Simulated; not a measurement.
# Stack of Sc2CF2 MXene under Ta2CO2 MXene, upper layer turned by 180° in a perpendicular field, part 2 of 4

Wanted: the out-of-plane response of the stack of Sc2CF2 MXene under Ta2CO2 MXene, upper layer turned by 180°. A positive field points along +c.

Plane-wave DFT, PBE-D3(BJ), built-in PAW.

So far. Step 2 (Relaxing the slab): The lattice constant a goes from 3.226 to 3.169 Å.

### 3. Atoms held, field 0

A sawtooth potential applies the field, turning back in the middle of the vacuum. With the dipole correction the typed value is the field outside the slab. The induced dipole is small, so the SCF threshold is tight.

The cell differs from the one that the last finished run ended in (c 55.235 → 29.846 Å).

Input file input.yaml:

```yaml
crystal:
  lattice:
    - [3.1693932652, 0.0, 0.0]
    - [-1.5846966326, 2.7447750822, 0.0]
    - [0.0, 0.0, 29.8463631427]
  atoms:
    - { symbol: F, position: [0.3333333333, 0.6666666667, 0.3015442772] }
    - { symbol: Sc, position: [0.6666666667, 0.3333333333, 0.3410305584] }
    - { symbol: C, position: [0.0, 0.0, 0.3838562839] }
    - { symbol: Sc, position: [0.3333333333, 0.6666666667, 0.4268212353] }
    - { symbol: F, position: [0.6666666667, 0.3333333333, 0.4655632085] }
    - { symbol: O, position: [0.0, 0.0, 0.5450066034] }
    - { symbol: Ta, position: [0.6666666667, 0.3333333333, 0.5804585003] }
    - { symbol: C, position: [0.3333333333, 0.6666666667, 0.6216676802] }
    - { symbol: Ta, position: [0.0, 0.0, 0.6629233834] }
    - { symbol: O, position: [0.6666666667, 0.3333333333, 0.6984557228] }
kpoints:
  mp_grid: { grid: [18, 18, 1] }
  band_path:
    path: [[0, 0, 0], [0.5, 0, 0], [0.33333333, 0.33333333, 0], [0, 0, 0]]
    npoints: 16
hamiltonian:
  xc: pbe
  dispersion: d3bj
scf:
  occupations: { method: fermi_dirac, width: 0.05 }
  convergence: { dr2_threshold: 1.0e-10 }
efield:
  axis: 3
  dipole_correction: true
  ramp_position: 0.97
  ramp_width: 0.06
  amplitude: 0
output:
  dos: { projected: true, e_range: [-6, 5] }
  bader: true
  write_potential: true
  write_density: true
  volumetric_format: npy
  elf: true
```

Launch:

```
$ dft run input.yaml --threads 4 --pin off --max-ram 6144MiB --backend cpu --events-out ev --progress --plain --runs-dir out
```

Numbers of over 12 decimals in the logs are rounded to 6 here.

What it wrote:

```text
[...]
Crystal: 10 atoms, lattice volume = 259.642 Å³
Basis set: ecut = 420 eV, 5043 PW (Γ)
Bands: 51, of which v1, the nominal top of the filled ones, is band 41 counted from 1 (40 counted from 0)
Symmetry: 6 space group operations
[...]
k-points: 37 of 324 (time reversal used)
[...]
SCF iter   1: F=—  HF=-27402.050756 eV  |F-HF|=—  |Δ(HF+E_count)|=         —  Δρ=3.36e-3  dr2=4.12e-2  ethr=1.77e-3  p=-0.051 e·Å  D=-3.54e-2 V/Å  ΔV_dip=1.06 eV  dr2_dipole=1.25e-2  V_vac-E_F(+/−)=5.60/4.55 eV  ⟨swp⟩=7.0  Hψ=8188  notcnv=0  defer=32
efield: sawtooth ramp at fractional position 0.9700 (set: `efield.ramp_position`, or a place that a band, a saddle search or an elastic batch's reference lends), width 0.0600; the density the first Hamiltonian is built on has a dipole p = -0.051 e·Å; the dipole correction subtracts the counter field D = -3.54e-2 V/Å, which shifts the + side's vacuum level by +1.06 eV against the − side's; the planar-averaged density in the ramp window peaks in size at 1.5e-5 e/Å³
[...]
SCF iter   2: F=—  HF=-27402.524542 eV  |F-HF|=—  |Δ(HF+E_count)|=   4.74e-1  Δρ=1.72e-2  dr2=2.80e1  ethr=5.02e-5  p=0.067 e·Å  D=4.66e-2 V/Å  ΔV_dip=-1.39 eV  dr2_dipole=1.24e1  V_vac-E_F(+/−)=4.64/6.03 eV  ⟨swp⟩=3.5  Hψ=4377  notcnv=0  defer=104
[...]
SCF iter  20: F=-27402.044240 eV  HF=-27402.044240 eV  |F-HF|=6.55e-11  |Δ(HF+E_count)|=  1.46e-11  Δρ=3.46e-8  dr2=8.75e-12  ethr=1.00e-12  p=-0.019 e·Å  D=-1.34e-2 V/Å  ΔV_dip=0.40 eV  dr2_dipole=2.45e-12  V_vac-E_F(+/−)=5.41/5.01 eV  ⟨swp⟩=11.8  Hψ=5066  notcnv=0
SCF 1 converged in 20 iterations: F = -27402.044240 eV  dr2 = 8.75e-12
[...]
NSCF: frozen V_eff on 49 k-points
efield: sawtooth ramp at fractional position 0.9700 (kept from the solve that this one continues, or follows in the run), width 0.0600; the density the first Hamiltonian is built on has a dipole p = -0.019 e·Å; the dipole correction subtracts the counter field D = -1.34e-2 V/Å, which shifts the + side's vacuum level by +0.40 eV against the − side's; the planar-averaged density in the ramp window peaks in size at 1.9e-6 e/Å³
[...]
SCF converged after 20 iterations
Free energy (F): -27402.044240 eV
[...]
Internal energy: -27402.033948 eV  (E = F + TS)
E sigma→0 (E₀):  -27402.039094 eV
Entropy (-TS):   -0.010291 eV (-1.029 meV/atom)
Fermi energy:    2.999301 eV
Dipole field:    D = -0.013416 V/Å  (p = -0.019250 e·Å, saw-weighted, corrected)
Work function:   Φ+ = 5.4107 eV   Φ− = 5.0103 eV
Levels:          The Fermi level and band energies are counted from a zero that moves with the ramp; work functions are not
[...]
--- Band table (eV; the first three rows and the last of 37) ---
  k-point 0: bands = [... 37 lower, 1.1632, 2.3675, 2.3675, 2.9214, 2.9214, 3.3632, 4.7669, 4.7669, ... 6 higher]
  k-point 1: bands = [... 37 lower, 1.1878, 2.4513, 2.5643, 2.7917, 2.8975, 3.3942, 4.8071, 4.8134, ... 6 higher]
  k-point 2: bands = [... 37 lower, 1.2503, 2.3987, 2.4613, 2.8341, 2.9693, 3.6018, 4.9152, 4.9472, ... 6 higher]
  k-point 36: bands = [... 37 lower, 0.8964, 0.9041, 1.6289, 3.5590, 4.0816, 4.0845, 5.7603, 6.0998, ... 6 higher]
--- Bader charges: 10 sites ---
  site symbol  charge [e]  shift [e]
     0      F     -0.7884     0.0001
     1     Sc      1.7937     0.0001
     2      C     -2.0058     0.0000
     3     Sc      1.7969     0.0001
     4      F     -0.7889     0.0001
     5      O     -1.2199     0.0007
     6     Ta      2.2148     0.0006
     7      C     -2.0052     0.0027
     8     Ta      2.2179     0.0007
     9      O     -1.2151     0.0007
  estimated error of the sums over rays = 8.4e-4 e
```

It took 47 s on 4 threads of Arm Neoverse V2, shared host; peak memory 1 GiB.

Numbers from this step:

| Property | Result |
| --- | --- |
| energy at zero smearing | -27402.0391 eV |
| work function, upper face | 5.411 eV |
| work function, lower face | 5.010 eV |
| dipole along the normal | -0.01925 e·Å |
| step between the vacuum levels | 0.4004 eV |

Running mean over a fixed 2.5 Å (it still follows the layers) of the planar mean; the ramp of the sawtooth is left out. Electron's electrostatic potential energy less the Fermi level against z:

```
z (Å)  electron's electrostatic potential energy less the Fermi level (eV)
  3.5                                                                 5.01
  4.0                                                                 5.01
  4.5                                                                 5.01
  5.0                                                                 5.01
  5.5                                                                 5.01
  6.0                                                                 5.01
  6.5                                                                 4.99
  7.0                                                                 4.89
  7.5                                                                 3.99
  8.0                                                                 1.92
  8.5                                                               -0.565
  9.0                                                                -4.03
  9.5                                                                -6.90
 10.0                                                                -8.18
 10.5                                                                -8.45
 11.0                                                                -8.09
 11.5                                                                -7.96
 12.0                                                                -8.15
 12.5                                                                -8.53
 13.0                                                                -8.09
 13.5                                                                -6.56
 14.0                                                                -3.48
 14.5                                                               -0.524
 15.0                                                                0.122
 15.5                                                                -1.07
 16.0                                                                -4.64
 16.5                                                                -8.94
 17.0                                                                -11.8
 17.5                                                                -13.1
 18.0                                                                -13.1
 18.5                                                                -13.2
 19.0                                                                -13.1
 19.5                                                                -13.2
 20.0                                                                -12.2
 20.5                                                                -9.62
 21.0                                                                -5.49
 21.5                                                                -1.00
 22.0                                                                 2.41
 22.5                                                                 4.64
 23.0                                                                 5.30
 23.5                                                                 5.39
 24.0                                                                 5.41
 24.5                                                                 5.41
 25.0                                                                 5.41
 25.5                                                                 5.41
 26.0                                                                 5.41
 26.5                                                                 5.41
```

The density of states has structure finer than the step of the table below, so its rows give means over 0.2 eV, whole bins alone (the curve runs from -6 to 1.99 eV). Peaks (eV: height): -5.92: 38.2, -5.81: 31.5, -5.61: 12.3, -5.39: 11.6, -1.37: 30.8, 1.69: 8.36, 1.97: 9.33.

Density of states against energy, zero at the Fermi level; means over each step:

```
energy (eV)  density of states (states/eV a cell)
       -5.8                                  23.1
       -5.6                                  7.64
       -5.4                                  6.85
       -5.2                                  3.58
       -5.0                                  4.71
       -4.8                                  5.98
       -4.6                                  3.14
       -4.4                                  2.06
       -4.2                                  4.69
       -4.0                                  3.15
       -3.8                                  2.05
       -3.6                                  2.59
       -3.4                                  2.82
       -3.2                                  3.62
       -3.0                                  2.39
       -2.8                                  1.12
       -2.6                                  2.26
       -2.4                                  3.35
       -2.2                                  2.28
       -2.0                                  1.09
       -1.8                                  1.95
       -1.6                                  3.23
       -1.4                                  11.0
       -1.2                                  2.62
       -1.0                                  2.50
       -0.8                                  2.99
       -0.6                                  4.66
       -0.4                                  3.37
       -0.2                                  1.94
        0.0                                  1.15
        0.2                                 0.940
        0.4                                  1.10
        0.6                                  1.27
        0.8                                  1.80
        1.0                                  2.54
        1.2                                  2.34
        1.4                                  2.28
        1.6                                  3.27
        1.8                                  4.86
```

Projected DOS per atom over height of the atomic layer and energy from the Fermi level. Layers: F Sc C Sc F O Ta C Ta O from below.

Ten even steps from '_' (0.0 states/eV) to '@' (8.9 states/eV), each cell a mean:
```
____________..__..__
____________________
____________________
____________________
____________________
____________________
____..______________
____..______________
____________________
__..--..____________
____..______________
____..______________
____________________
____________________
______________..____
____________________
__________..______..
____________________
__________..______..
__________..______..
__________....__....
@@______**....__....
```
Columns: height of the atomic layer (Å) from 9 to 20.8 (not evenly spaced); rows upwards: energy from the Fermi level (eV) from -5.96 to 1.96.

Electronic bands along the path, in eV, zero at the Fermi level:

```
  point  band 38  band 39  band 40  band 41  band 42  band 43  band 44  band 45
      Γ    -1.84    -0.63    -0.63    -0.08    -0.08     0.36     1.77     1.77
halfway    -1.64    -1.53    -1.12    -0.36     0.98     1.49     1.52     2.07
      M    -2.59    -1.59    -1.34    -0.49     0.73     1.66     2.48     2.80
halfway    -2.47    -1.36    -1.32    -0.57     1.69     1.74     1.76     2.70
      K    -2.10    -2.10    -1.37     0.56     1.08     1.09     2.76     3.10
halfway    -1.75    -1.51    -0.82    -0.44     0.32     2.20     2.30     2.35
      Γ    -1.84    -0.63    -0.63    -0.08    -0.08     0.36     1.77     1.77
```

ELF in the ca plane at fractional y = 0.333, with atoms of Sc and F and Ta and O within 0.2 Å of it. It is the smooth field of the valence electrons, not physical close to the nuclei.

Ten even steps from '0' (0.00) to '9' (0.84), each cell a mean:
```
00001102663245310268740012246633542136887420
00000027768212202798982001486773221269899731
00000038428401103886993001582373121378489841
00000027877212201799971001387772231269899731
00012212442255310257730022235533542125886410
00124541013787322101100156521246742221221000
00135763126897323100000367642367742331000000
00024531013686311012200145421136742221332100
```
Columns run along c (16.0 Å, from fractional 0.24 to 0.77 of the cell), rows up along a (3.2 Å). Atoms in or near the plane, at fractional coordinates: Sc at (0.34, 0.67), F at (0.47, 0.67), Ta at (0.58, 0.67), O at (0.70, 0.67).

Electrostatic potential energy in the ca plane at fractional y = 0.333, with atoms of Sc and F and Ta and O within 0.2 Å of it. With pseudopotentials it is smooth inside the atoms' cores, unlike the true potential.

Ten even steps from '0' (-53 eV) to '9' (8 eV), each cell a mean:
```
99999999999999999986557899988888999998643468
99999999999999999862005899999623699987400047
99999999999999999850003799999411599986200037
99999999999999999863015899999633799997400147
99999999999999999986667999888889999998754578
99999999999999999998889998877889999999887888
99999999999999999999999988777889999999988888
99999999999999999998889998877899999999877788
```
Columns run along c (16.0 Å, from fractional 0.09 to 0.63 of the cell; values clipped at the 3rd and 97th percentile), rows up along a (3.2 Å). Atoms in or near the plane, at fractional coordinates: Sc at (0.34, 0.67), F at (0.47, 0.67), Ta at (0.58, 0.67).

Valence density in the ca plane at fractional y = 0.333, with atoms of Sc and F and Ta and O within 0.2 Å of it. It is the smooth field of the valence electrons, not physical close to the nuclei.

Ten steps, logarithmic in the rise over the least value, from '0' (0 e/Å³) to '9' (12 e/Å³), each cell a mean:
```
45432221123432001124654322223444200000000000
78742111147874100147776422224677410000000000
88852111248985100147777421125788520000000000
78742111136873100136776422224676310000000000
44422222223431001124554332223343200000000000
12223333321110001232223333333221000000000000
11233333321000002332223333444210000000000000
22223322221110001233333333333221000000000000
```
Columns run along c (16.0 Å, from fractional 0.33 to 0.87 of the cell), rows up along a (3.2 Å). Atoms in or near the plane, at fractional coordinates: Sc at (0.34, 0.67), F at (0.47, 0.67), Ta at (0.58, 0.67), O at (0.70, 0.67).

The work function of the upper face is 5.41 eV.

### 4. Single point, field 0.05 V/Å

input.yaml, as its differences from that of step 3:

```diff
@@ -32,6 +32,4 @@
   ramp_width: 0.06
-  amplitude: 0
+  amplitude: 0.05
 output:
-  dos: { projected: true, e_range: [-6, 5] }
-  bader: true
   write_potential: true
@@ -39,2 +37 @@
   volumetric_format: npy
-  elf: true
```

What it wrote:

```text
[...]
Crystal: 10 atoms, lattice volume = 259.642 Å³
Basis set: ecut = 420 eV, 5043 PW (Γ)
Bands: 51, of which v1, the nominal top of the filled ones, is band 41 counted from 1 (40 counted from 0)
Symmetry: 6 space group operations
[...]
k-points: 37 of 324 (time reversal used)
[...]
k-point 0: bands = [... 37 lower, 1.1613, 2.3808, 2.3808, 2.9214, 2.9214, 3.3773, 4.7805, 4.7805, ... 6 higher]
  k-point 1: bands = [... 37 lower, 1.1858, 2.4647, 2.5776, 2.7917, 2.8975, 3.4082, 4.8207, 4.8271, ... 6 higher]
  k-point 2: bands = [... 37 lower, 1.2484, 2.4115, 2.4622, 2.8343, 2.9828, 3.6158, 4.9291, 4.9607, ... 6 higher]
  k-point 36: bands = [... 37 lower, 0.8964, 0.9050, 1.6286, 3.5726, 4.0966, 4.0973, 5.7581, 6.1131, ... 6 higher]
[key lines of the parts left out:]
SCF converged after 23 iterations
Free energy (F): -27402.044007 eV
Fermi energy:    3.011144 eV
Dipole field:    D = 0.006916 V/Å  (p = 0.009924 e·Å, saw-weighted, corrected)
```

Elapsed: 30 s, on 4 threads; peak memory 0.99 GiB; 2 min of CPU time.

The dipole is 0.00992 e·Å, 0.0292 e·Å from its value without field.

### 5. Atoms held, field -0.05 V/Å

input.yaml, as its differences from that of step 4:

```diff
@@ -32,3 +32,3 @@
   ramp_width: 0.06
-  amplitude: 0.05
+  amplitude: -0.05
 output:
```

What it wrote:

```text
[...]
Crystal: 10 atoms, lattice volume = 259.642 Å³
Basis set: ecut = 420 eV, 5043 PW (Γ)
Bands: 51, of which v1, the nominal top of the filled ones, is band 41 counted from 1 (40 counted from 0)
Symmetry: 6 space group operations
[...]
k-points: 37 of 324 (time reversal used)
[...]
k-point 0: bands = [... 37 lower, 1.1643, 2.3549, 2.3549, 2.9205, 2.9205, 3.3499, 4.7541, 4.7541, ... 6 higher]
  k-point 1: bands = [... 37 lower, 1.1889, 2.4385, 2.5516, 2.7908, 2.8965, 3.3809, 4.7943, 4.8005, ... 6 higher]
  k-point 2: bands = [... 37 lower, 1.2514, 2.3862, 2.4598, 2.8330, 2.9566, 3.5886, 4.9020, 4.9344, ... 6 higher]
  k-point 36: bands = [... 37 lower, 0.8954, 0.9023, 1.6283, 3.5460, 4.0674, 4.0724, 5.7616, 6.0873, ... 6 higher]
[key lines of the parts left out:]
SCF converged after 22 iterations
Free energy (F): -27402.045933 eV
Fermi energy:    2.988243 eV
Dipole field:    D = -0.033812 V/Å  (p = -0.048515 e·Å, saw-weighted, corrected)
```

Elapsed: 30 s, on 4 threads; peak memory 0.99 GiB.

The dipole is -0.0485 e·Å, -0.0293 e·Å from its value without field.

### 6. Single point, field 0.1 V/Å

input.yaml, as its differences from that of step 5:

```diff
@@ -32,3 +32,3 @@
   ramp_width: 0.06
-  amplitude: -0.05
+  amplitude: 0.1
 output:
```

What it wrote:

```text
[...]
Crystal: 10 atoms, lattice volume = 259.642 Å³
Basis set: ecut = 420 eV, 5043 PW (Γ)
Bands: 51, of which v1, the nominal top of the filled ones, is band 41 counted from 1 (40 counted from 0)
Symmetry: 6 space group operations
[...]
k-points: 37 of 324 (time reversal used)
[...]
k-point 0: bands = [... 37 lower, 1.1582, 2.3952, 2.3952, 2.9201, 2.9201, 3.3924, 4.7951, 4.7951, ... 6 higher]
  k-point 1: bands = [... 37 lower, 1.1828, 2.4793, 2.5921, 2.7904, 2.8962, 3.4233, 4.8353, 4.8418, ... 6 higher]
  k-point 2: bands = [... 37 lower, 1.2453, 2.4246, 2.4627, 2.8331, 2.9973, 3.6308, 4.9441, 4.9753, ... 6 higher]
  k-point 36: bands = [... 37 lower, 0.8951, 0.9045, 1.6270, 3.5874, 4.1112, 4.1126, 5.7546, 6.1273, ... 6 higher]
[key lines of the parts left out:]
SCF converged after 22 iterations
Free energy (F): -27402.045230 eV
Fermi energy:    3.024145 eV
Dipole field:    D = 0.027164 V/Å  (p = 0.038977 e·Å, saw-weighted, corrected)
```

The job ended after 31 s (4 threads; peak memory 0.99 GiB).

The dipole is 0.0390 e·Å, 0.0582 e·Å from its value without field.

### 7. Single point, field 0.2 V/Å

input.yaml, as its differences from that of step 6:

```diff
@@ -32,3 +32,3 @@
   ramp_width: 0.06
-  amplitude: 0.1
+  amplitude: 0.2
 output:
```

What it wrote:

```text
[...]
Crystal: 10 atoms, lattice volume = 259.642 Å³
Basis set: ecut = 420 eV, 5043 PW (Γ)
Bands: 51, of which v1, the nominal top of the filled ones, is band 41 counted from 1 (40 counted from 0)
Symmetry: 6 space group operations
[...]
k-points: 37 of 324 (time reversal used)
[...]
k-point 0: bands = [... 37 lower, 1.1458, 2.4303, 2.4303, 2.9103, 2.9103, 3.4290, 4.8308, 4.8308, ... 6 higher]
  k-point 1: bands = [... 37 lower, 1.1704, 2.5147, 2.6274, 2.7806, 2.8865, 3.4597, 4.8710, 4.8777, ... 6 higher]
  k-point 2: bands = [... 37 lower, 1.2326, 2.4399, 2.4736, 2.8237, 3.0328, 3.6671, 4.9802, 5.0109, ... 6 higher]
  k-point 36: bands = [... 37 lower, 0.8852, 0.8965, 1.6167, 3.6232, 4.1451, 4.1512, 5.7409, 6.1621, ... 6 higher]
[key lines of the parts left out:]
SCF converged after 21 iterations
Free energy (F): -27402.052010 eV
Fermi energy:    3.056811 eV
Dipole field:    D = 0.067202 V/Å  (p = 0.096427 e·Å, saw-weighted, corrected)
```

Elapsed: 31 s, on 4 threads; peak memory 0.99 GiB.

The dipole is 0.0964 e·Å, 0.116 e·Å from its value without field.

(Part 2 of 4 ends here.)

[Logs are printed without paths, hosts, clocks, repeated set-up lines and the standing remarks that a program may print on its own settings, such as how far it seeks lower states.]

[Hosts, paths, dates, database ids (printed as entryN), source tags and the programs' standing remarks are cut or masked in the printed files.]

[Maps of the electrostatic potential energy from the program leave out the sawtooth potential of an applied field or a dipole correction, so their vacuum need not be flat; planar profiles and work functions include it.]
